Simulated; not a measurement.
**A ladder of settings on twisted h-SiC/h-AlN monolayer on bilayer, 46.83° (114 atoms)**

One fixed geometry of twisted h-SiC/h-AlN monolayer on bilayer, 46.83° (114 atoms) is solved on a ladder of settings. A setting counts as converged where the r.m.s. difference of forces stays under 1 % of the r.m.s. force.

Main program and level: unnamed code; Kohn-Sham DFT, PBE+D3(BJ), PAW (set soft_2), plane waves.

## Step 1: Starting point

The cell holds 114 atoms: 38 Si, 38 C, 19 Al and 19 N. Cell: a = 13.578 Å, b = 13.578 Å, c = 18.580 Å, α = 90.0°, β = 90.0°, γ = 120.0°. It derives from SiC and AlN. h-SiC (a = 3.1 Å) under h-AlN (a = 3.13 Å), monolayer on bilayer, commensurate cell of 19 unit cells a layer, twist 46.83 deg, both strained to the mean lattice constant; facing planes 3.19, 3.39 Å apart; 12 Å of vacuum; layers as built, displaced by a Gaussian of 0.01 Å. Regions: layer 1, 38 atoms (19 Si and 19 C); layer 2, 38 atoms (19 Si and 19 C); layer 3, 38 atoms (19 Al and 19 N). Vacuum lies along c.

What the set-up can't give: Beside vacuum, support functions can miss their usual error bounds without a warning. Sampling is at Γ alone, for a cell whose shortest periodic width is 12 Å.

## Step 2: Plane-wave single point

The first run fixes the reference, at a cutoff of 420 eV.

input.yaml reads:

```yaml
crystal:
  lattice:
    - [13.578, 0.0, 0.0]
    - [-6.789, 11.75889, 0.0]
    - [0.0, 0.0, 18.58]
  atoms:
    - { symbol: Si, position: [0.17627, 0.77215, 0.32384] }
    - { symbol: C, position: [0.1922, 0.64884, 0.32337] }
    - { symbol: Si, position: [0.28126, 0.03567, 0.32338] }
    - { symbol: C, position: [0.29895, 0.91187, 0.32316] }
    - { symbol: Si, position: [0.12298, 0.14044, 0.32304] }
    - { symbol: C, position: [0.14028, 0.01714, 0.32249] }
    - { symbol: Si, position: [0.22764, 0.4031, 0.32355] }
    - { symbol: C, position: [0.24421, 0.28159, 0.32172] }
    - { symbol: Si, position: [0.33462, 0.66778, 0.3224] }
    - { symbol: C, position: [0.35167, 0.54485, 0.3227] }
    - { symbol: Si, position: [0.43996, 0.93049, 0.3229] }
    - { symbol: C, position: [0.4553, 0.80679, 0.32347] }
    - { symbol: Si, position: [0.38645, 0.29806, 0.32223] }
    - { symbol: C, position: [0.40558, 0.17666, 0.32327] }
    - { symbol: Si, position: [0.49162, 0.56002, 0.32385] }
    - { symbol: C, position: [0.50829, 0.43832, 0.3234] }
    - { symbol: Si, position: [0.59615, 0.82448, 0.32184] }
    - { symbol: C, position: [0.61397, 0.70218, 0.32336] }
    - { symbol: Si, position: [0.70217, 0.08843, 0.32214] }
    - { symbol: C, position: [0.71962, 0.96524, 0.32204] }
    - { symbol: Si, position: [0.5435, 0.19388, 0.32217] }
    - { symbol: C, position: [0.56136, 0.07014, 0.32387] }
    - { symbol: Si, position: [0.64857, 0.45462, 0.32302] }
    - { symbol: C, position: [0.66586, 0.33329, 0.32353] }
    - { symbol: Si, position: [0.75393, 0.71864, 0.32266] }
    - { symbol: C, position: [0.77116, 0.59606, 0.3224] }
    - { symbol: Si, position: [0.86077, 0.98318, 0.32354] }
    - { symbol: C, position: [0.87775, 0.86001, 0.32245] }
    - { symbol: Si, position: [0.8066, 0.35013, 0.3222] }
    - { symbol: C, position: [0.82345, 0.22833, 0.32322] }
    - { symbol: Si, position: [0.91204, 0.61486, 0.32271] }
    - { symbol: C, position: [0.92988, 0.49114, 0.32374] }
    - { symbol: Si, position: [0.01636, 0.87586, 0.32215] }
    - { symbol: C, position: [0.0339, 0.75435, 0.32365] }
    - { symbol: Si, position: [0.96621, 0.24666, 0.32252] }
    - { symbol: C, position: [0.98199, 0.12251, 0.32176] }
    - { symbol: Si, position: [0.07028, 0.50889, 0.32299] }
    - { symbol: C, position: [0.08825, 0.38729, 0.3229] }
    - { symbol: Si, position: [0.2975, 0.91173, 0.49549] }
    - { symbol: C, position: [0.31614, 0.78917, 0.49423] }
    - { symbol: Si, position: [0.4031, 0.17589, 0.49454] }
    - { symbol: C, position: [0.42108, 0.05384, 0.49484] }
    - { symbol: Si, position: [0.24503, 0.27987, 0.49533] }
    - { symbol: C, position: [0.26266, 0.156, 0.49467] }
    - { symbol: Si, position: [0.35014, 0.54329, 0.4951] }
    - { symbol: C, position: [0.36775, 0.42164, 0.49428] }
    - { symbol: Si, position: [0.45671, 0.80803, 0.49428] }
    - { symbol: C, position: [0.47329, 0.68271, 0.49428] }
    - { symbol: Si, position: [0.56116, 0.06983, 0.49439] }
    - { symbol: C, position: [0.57825, 0.94717, 0.49442] }
    - { symbol: Si, position: [0.50658, 0.43749, 0.49423] }
    - { symbol: C, position: [0.52688, 0.31477, 0.4935] }
    - { symbol: Si, position: [0.61353, 0.70209, 0.4944] }
    - { symbol: C, position: [0.63158, 0.57947, 0.49614] }
    - { symbol: Si, position: [0.72, 0.96564, 0.4948] }
    - { symbol: C, position: [0.73682, 0.84297, 0.49459] }
    - { symbol: Si, position: [0.82455, 0.22732, 0.49402] }
    - { symbol: C, position: [0.84234, 0.10637, 0.49509] }
    - { symbol: Si, position: [0.66622, 0.33376, 0.49423] }
    - { symbol: C, position: [0.68374, 0.20972, 0.49371] }
    - { symbol: Si, position: [0.77123, 0.59629, 0.49422] }
    - { symbol: C, position: [0.78958, 0.47326, 0.49399] }
    - { symbol: Si, position: [0.87649, 0.8589, 0.49557] }
    - { symbol: C, position: [0.89373, 0.73581, 0.4944] }
    - { symbol: Si, position: [0.98184, 0.12315, 0.49434] }
    - { symbol: C, position: [0.00079, 0.0009, 0.49436] }
    - { symbol: Si, position: [0.92812, 0.48998, 0.49502] }
    - { symbol: C, position: [0.94653, 0.36915, 0.49545] }
    - { symbol: Si, position: [0.03543, 0.75384, 0.49451] }
    - { symbol: C, position: [0.05352, 0.63229, 0.49374] }
    - { symbol: Si, position: [0.14234, 0.01811, 0.4949] }
    - { symbol: C, position: [0.1574, 0.89285, 0.49512] }
    - { symbol: Si, position: [0.08714, 0.38617, 0.49381] }
    - { symbol: C, position: [0.10424, 0.26165, 0.49464] }
    - { symbol: Si, position: [0.19203, 0.64844, 0.49535] }
    - { symbol: C, position: [0.20982, 0.52551, 0.4943] }
    - { symbol: Al, position: [0.75563, 0.03379, 0.67646] }
    - { symbol: "N", position: [0.77276, 0.17541, 0.6773] }
    [... 30 atom lines left out ...]
    - { symbol: Al, position: [0.07062, 0.5626, 0.67719] }
    - { symbol: "N", position: [0.08738, 0.7023, 0.67701] }
    - { symbol: Al, position: [0.91183, 0.29733, 0.67768] }
    - { symbol: "N", position: [0.92881, 0.43775, 0.67627] }
    - { symbol: Al, position: [0.96478, 0.7187, 0.67717] }
    - { symbol: "N", position: [0.98306, 0.85978, 0.67701] }
kpoints:
  mp_grid: { grid: [1, 1, 1] }
hamiltonian:
  xc: pbe
  dispersion: d3bj
scf:
  occupations: { method: gaussian, width: 0.025 }
output:
  forces: true
  populations: true
  dos:
    method: { smearing: { sigma: 0.15 } }
    de: 0.1
    projected:
      site_lists:
        Al: [Al]
        C: [C]
        "N": ["N"]
        Si: [Si]
        layer_1: [0, 1, 2, 3, 4, 5, 6, 7, 8, 9, 10, 11, 12, 13, 14, 15, 16, 17, 18, 19, 20, 21, 22, 23, 24, 25, 26, 27, 28, 29, 30, 31, 32, 33, 34, 35, 36, 37]
        layer_2: [38, 39, 40, 41, 42, 43, 44, 45, 46, 47, 48, 49, 50, 51, 52, 53, 54, 55, 56, 57, 58, 59, 60, 61, 62, 63, 64, 65, 66, 67, 68, 69, 70, 71, 72, 73, 74, 75]
        layer_3: [76, 77, 78, 79, 80, 81, 82, 83, 84, 85, 86, 87, 88, 89, 90, 91, 92, 93, 94, 95, 96, 97, 98, 99, 100, 101, 102, 103, 104, 105, 106, 107, 108, 109, 110, 111, 112, 113]
  eigenvalues: true
  write_density: true
  write_potential: true
  volumetric_format: npy
  elf: true
```

The run is started by

```bash
$ dft run input.yaml --threads 8 --pin off --max-ram 15872MiB --backend cpu --events-out ev --progress --plain --runs-dir out
```

Numbers of over 12 decimals in the logs are rounded to 6 here.

Log:

```text
Engine: dft, aarch64-unknown-linux-gnu
Pseudopotentials: kind: paw
Pseudopotential: Si, paw, valence charge 4, recommended cutoff 420 eV (normal), Si.paw
Pseudopotential: C, paw, valence charge 4, recommended cutoff 420 eV (normal), C.paw
Pseudopotential: Al, paw, valence charge 3, recommended cutoff 420 eV (normal), Al.paw
Pseudopotential: N, paw, valence charge 5, recommended cutoff 420 eV (normal), N.paw
Functional definition: PBE
  parameter kappa = 0.804
  parameter beta = 0.066725
  exchange = pbe_x(kappa = kappa, mu = beta*pi^2/3)
  correlation = pbe_c(beta = beta)
Crystal: 114 atoms, lattice volume = 2966.524 Å³
Basis set: ecut = 420 eV, 57987 PW (Γ), exchange–correlation on 192×192×250 points (8 copies of the dense FFT grid, shifted against one another)
Bands: 342, of which v1, the nominal top of the filled ones, is band 228 counted from 1 (227 counted from 0)
Symmetry: 1 space group operations
Space group: P1 (ITA 1), of the structure as read, at distance tolerance 1.4e-4 Å
k-points: 1
Non-local potential: Si, projectors of the file, l = 0: 2, l = 1: 2, l = 2: 2
Non-local potential: C, projectors of the file, l = 0: 2, l = 1: 2, l = 2: 1
Non-local potential: Al, projectors of the file, l = 0: 2, l = 1: 2, l = 2: 1
Non-local potential: N, projectors of the file, l = 0: 2, l = 1: 2, l = 2: 1
PAW form: soft (Blöchl's): semilocal exchange-correlation on the pseudo side does not see the compensation charge
PAW one-centre angular grid: Si, 110 points (default); XC on 64 Gauss nodes
PAW one-centre angular grid: C, 110 points (default); XC on 64 Gauss nodes
PAW one-centre angular grid: Al, 110 points (default); XC on 64 Gauss nodes
PAW one-centre angular grid: N, 110 points (default); XC on 64 Gauss nodes
Initial density: superposition of atomic densities (neutral atoms: chi_scale 0, normalization atom), corrected by the library's trained network
Initial wavefunctions: pseudopotential atomic-orbital guess
Functional: x = pbe(κ = 0.804, μ = 0.219515), c = pbe(β = 0.066725)
SCF iter   1: F=—  HF=-51235.735577 eV  |F-HF|=—  |Δ(HF+E_count)|=         —  Δρ=2.45e-3  dr2=3.33e-1  ethr=1.77e-3  ⟨swp⟩=9.0  Hψ=2022  notcnv=0  defer=74
preconditioner: auto → Resta (q_TF=auto, 1.997 Å⁻¹)  ε∞=3.0  [insulator: Δε(μ)=2.500 eV  Ē_g=10.394 eV  σ=0.025 eV  W_gap=1.00  n_scr=412 (ndim 8)  ℏωp=14.6 eV  f_vac=0.427  D(μ)=0.00/eV (n_scr^D=0)  ε∞_Penn≈3.0  vacuum switching on, ρ_ref=7.8e-3 e/Å³]
SCF iter   2: F=—  HF=-51235.705123 eV  |F-HF|=—  |Δ(HF+E_count)|=   3.05e-2  Δρ=1.25e-3  dr2=7.58e-2  ethr=7.31e-5  ⟨swp⟩=3.0  Hψ=512  notcnv=0  defer=101
SCF iter   3: F=—  HF=-51235.708554 eV  |F-HF|=—  |Δ(HF+E_count)|=   3.43e-3  Δρ=5.45e-4  dr2=1.33e-2  ethr=1.66e-5  ⟨swp⟩=3.0  Hψ=444  notcnv=0  defer=101
SCF iter   4: F=—  HF=-51235.709107 eV  |F-HF|=—  |Δ(HF+E_count)|=   5.53e-4  Δρ=1.68e-4  dr2=8.48e-4  ethr=2.93e-6  ⟨swp⟩=2.0  Hψ=482  notcnv=0  defer=101
SCF iter   5: F=—  HF=-51235.709337 eV  |F-HF|=—  |Δ(HF+E_count)|=   2.31e-4  Δρ=7.64e-5  dr2=2.07e-4  ethr=1.86e-7  ⟨swp⟩=2.0  Hψ=468  notcnv=0  defer=101
SCF iter   6: F=—  HF=-51235.709371 eV  |F-HF|=—  |Δ(HF+E_count)|=   3.44e-5  Δρ=1.97e-5  dr2=1.41e-5  ethr=4.54e-8  ⟨swp⟩=2.0  Hψ=463  notcnv=0  defer=101
SCF iter   7: F=—  HF=-51235.708577 eV  |F-HF|=—  |Δ(HF+E_count)|=   7.94e-4  Δρ=7.34e-6  dr2=1.77e-6  ethr=3.09e-9  ⟨swp⟩=2.0  Hψ=570  notcnv=0  defer=101
SCF iter   8: F=—  HF=-51235.708578 eV  |F-HF|=—  |Δ(HF+E_count)|=   5.84e-7  Δρ=3.19e-6  dr2=3.14e-7  ethr=3.89e-10  ⟨swp⟩=2.0  Hψ=468  notcnv=0  defer=101
SCF iter   9: F=-51235.708578 eV  HF=-51235.708578 eV  |F-HF|=3.90e-9  |Δ(HF+E_count)|=   6.96e-8  Δρ=8.11e-7  dr2=2.52e-8  ethr=2.19e-11  ⟨swp⟩=29.0  Hψ=3584  notcnv=0
SCF 1 converged in 9 iterations: F = -51235.708578 eV  dr2 = 2.52e-8
  greatest PAW one-centre occupation: 0.792 electrons in one spin orbital (limit 2), on the N atom at site 105 (counted from 0), in its partial waves of l = 0
WARN: The output density's exchange-correlation potential varies sharply where the density is thin. Do not read a vacuum level from v_tot or v_xc, or from such a field of the output density. On a cell that repeats whose density bears no net charge and no dipole along the vacuum's axis use v_es (v_loc + v_h of the components); [...]
SCF converged after 9 iterations
Free energy (F): -51235.708578 eV
Harris-Foulkes:  -51235.708578 eV  (|F-HF|=3.90e-9)
Internal energy: -51235.708578 eV  (E = F + TS)
E sigma→0 (E₀):  -51235.708578 eV
Fermi energy:    1.774085 eV
--- Per-component energies (eV) ---
  E_band       = -2248.786191
  E_kinetic    = 7956.624265
  E_local      = -100057.621268  (includes V_loc(G=0)·N_el)
  E_nonlocal   = 3058.252198
  E_hartree    = 46819.824323
  E_xc         = -5837.179564
  E_vxc        = -6058.169324  (∫ρ·V_xc dr)
  E_paw        = -34564.203125  (= ΣΔE_a)
  E_vpaw       = -787.508329  (= ΣTr[D̂ρ^β])
  E_aug_tail   = 0.002331  (compensation charges beyond the density's cutoff)
  E_ewald      = 31410.179404
  E_disp       = -21.587141  (pairwise vdW)
  E_smearing   = -0.000000  (= −TS)
  E_closure    = 0.000000  (closes the sum)
  Σ components = -51235.708578   (vs F -51235.708578, Δ=0.00e0)
--- Forces (eV/Å), atoms counted from 1 ---
  atom   1  Si    -0.49187119    -0.10425126    -0.00721961
  atom   2  C      0.49137115     0.13693266    -0.17545742
  atom   3  Si     0.15704343    -0.19476742    -0.00800437
  atom   4  C     -0.15328541     0.38574345    -0.12609760
  atom   5  Si    -0.11808500    -0.13381379    -0.05757605
  atom   6  C      0.00699844     0.03612704    -0.09209648
  atom   7  Si    -0.04544124     0.79686802    -0.08072559
  atom   8  C      0.97903263    -0.42544362    -0.04210507
  atom   9  Si    -0.54626968    -0.50481816     0.11887059
  atom  10  C      0.07334405    -0.40041932    -0.09292360
  atom  11  Si    -0.32845325    -0.17420786     0.08013950
  atom  12  C      0.44687783     0.37696805    -0.23052827
  atom  13  Si    -0.65188553     0.04333179     0.08907897
  atom  14  C     -0.82348000    -0.38429617    -0.19738836
[...]
atom 113  Al    -0.31686092     0.05738478    -0.14664832
  atom 114  N     -0.46301809    -0.20218428     0.13499852
  max |Σ_I F_I| component: 4.72e-4 eV/Å
--- Band table (eV) ---
  k-point 0: bands = ["-13.5538", "-13.3711", "-12.9086", "-12.8863", [... 326 levels ...], "6.9589", "6.9690", "6.9786", "6.9824", "6.9917", "7.0605", "7.0749", "7.0799", "7.0946", "7.1010", "7.1227", "7.2583"]
--- Löwdin populations: 114 sites ---
  site symbol       q [e]
     0     Si      2.8932
     1      C      4.9869
     2     Si      2.8998
[...]
113      N      6.0800
  spilling = 0.011147 (of n_electrons = 456.000000)
```

The job ended after 26 s (8 threads of Arm Neoverse V2, shared host; peak memory 3.3 GiB; 3.3 min of CPU time).

The column dr2 measures how far the density is from self-consistency, as an energy; F and HF (Harris–Foulkes) agree once it is small.

The program notes that the exchange-correlation potential is rough where the density is thin.

Read from the output:

```
free energy                                      : -51235.7086 eV
free energy per atom                             : -449.4360 eV/atom
SCF cycles                                       : 9
r.m.s. force component                           : 0.3231 eV/Å
longest force                                    : 1.069 eV/Å
Fermi energy                                     : 1.774 eV
gap (highest filled to lowest empty level) : 2.353 eV
spilling of the projection                       : 0.01115
```

The r.m.s. force component of 0.32 eV/Å sets the scale for the differences below.

## Step 3: Functional r2SCAN+D3(BJ) (500 eV)

The meta-GGA r2SCAN uses the kinetic energy density as well as the density and its gradient. Besides, the parameters of the dispersion term change with the functional and the cutoff goes from 420 to 500 eV.

This step: Kohn-Sham DFT, r2SCAN+D3(BJ), PAW (set soft_2), plane waves.

Changes to input.yaml since step 2:

```diff
@@ -10,3 +10,3 @@
 hamiltonian:
-  xc: pbe
+  xc: r2scan
   dispersion: d3bj
@@ -30,5 +30 @@
   eigenvalues: true
-  write_density: true
-  write_potential: true
-  volumetric_format: npy
-  elf: true
```

Log:

```text
Warning: the engine holds no damping parameters fitted to this dispersion correction and functional, so the run takes those fitted to r2scan beside the three-body term, which d3bj leaves out (hamiltonian.dispersion, under Limitations)
[...]
Crystal: 114 atoms, lattice volume = 2966.524 Å³
Basis set: ecut = 500 eV, 75301 PW (Γ), exchange–correlation on 400×400×576 points (64 copies of the dense FFT grid, shifted against one another)
Bands: 342, of which v1, the nominal top of the filled ones, is band 228 counted from 1 (227 counted from 0)
Symmetry: 1 space group operations
[...]
k-points: 1
[...]
SCF iter   1: F=—  HF=-51455.541189 eV  |F-HF|=—  |Δ(HF+E_count)|=         —  Δρ=5.28e-3  dr2=1.18e0  dr2_τ=9.79e0  ethr=1.77e-3  ⟨swp⟩=11.0  Hψ=2269  notcnv=0  defer=59
[...]
SCF iter   8: F=—  HF=-51457.300063 eV  |F-HF|=—  |Δ(HF+E_count)|=   9.37e-7  Δρ=2.89e-6  dr2=2.97e-7  dr2_τ=2.96e-8  ethr=9.64e-10  ⟨swp⟩=2.0  Hψ=464  notcnv=0  defer=101
SCF iter   9: F=-51457.300063 eV  HF=-51457.300063 eV  |F-HF|=4.12e-9  |Δ(HF+E_count)|=   1.31e-7  Δρ=7.88e-7  dr2=3.56e-8  dr2_τ=1.86e-9  ethr=2.19e-11  ⟨swp⟩=22.0  Hψ=2624  notcnv=0
SCF 1 converged in 9 iterations: F = -51457.300063 eV  dr2 = 3.56e-8
[...]
SCF converged after 9 iterations
Free energy (F): -51457.300063 eV
[...]
Internal energy: -51457.300063 eV  (E = F + TS)
E sigma→0 (E₀):  -51457.300063 eV
Fermi energy:    1.745104 eV
[...]
Σ components = -51457.300063   (vs F -51457.300063, Δ=0.00e0)
--- Forces (eV/Å), atoms counted from 1 ---
  atom   1  Si    -0.49058439    -0.11001057    -0.12856583
  atom   2  C      0.49546297     0.14367162    -0.18484876
  atom   3  Si     0.15781411    -0.20920151    -0.12901246
  atom   4  C     -0.16037140     0.39257464    -0.12895769
[...]
atom 114  N     -0.47539249    -0.20403785     0.12123086
  max |Σ_I F_I| component: 2.41e-4 eV/Å
--- Band table (eV) ---
[...]
--- Löwdin populations: 114 sites ---
  site symbol       q [e]
     0     Si      2.8497
     1      C      5.0268
     2     Si      2.8566
[...]
113      N      6.1227
  spilling = 0.011715 (of n_electrons = 456.000000)
```

Elapsed: 60 s, on 8 threads; peak memory 7.9 GiB; 7.6 min of CPU time.

Notices of the run: dispersion damping borrowed.

Forces differ from the reference by 36 meV/Å r.m.s., 11 % of their size; the gap by +0.30 eV. It took 60 s and 9 cycles; the reference's time can't be set against it, since the two runs asked for unlike analyses.

(Continued in part 2 of 3.)

[Logs are printed without paths, hosts, clocks, repeated set-up lines and the standing remarks that a program may print on its own settings, such as how far it seeks lower states.]

[Hosts, paths, dates, database ids (printed as entryN), source tags and the programs' standing remarks are cut or masked in the printed files.]
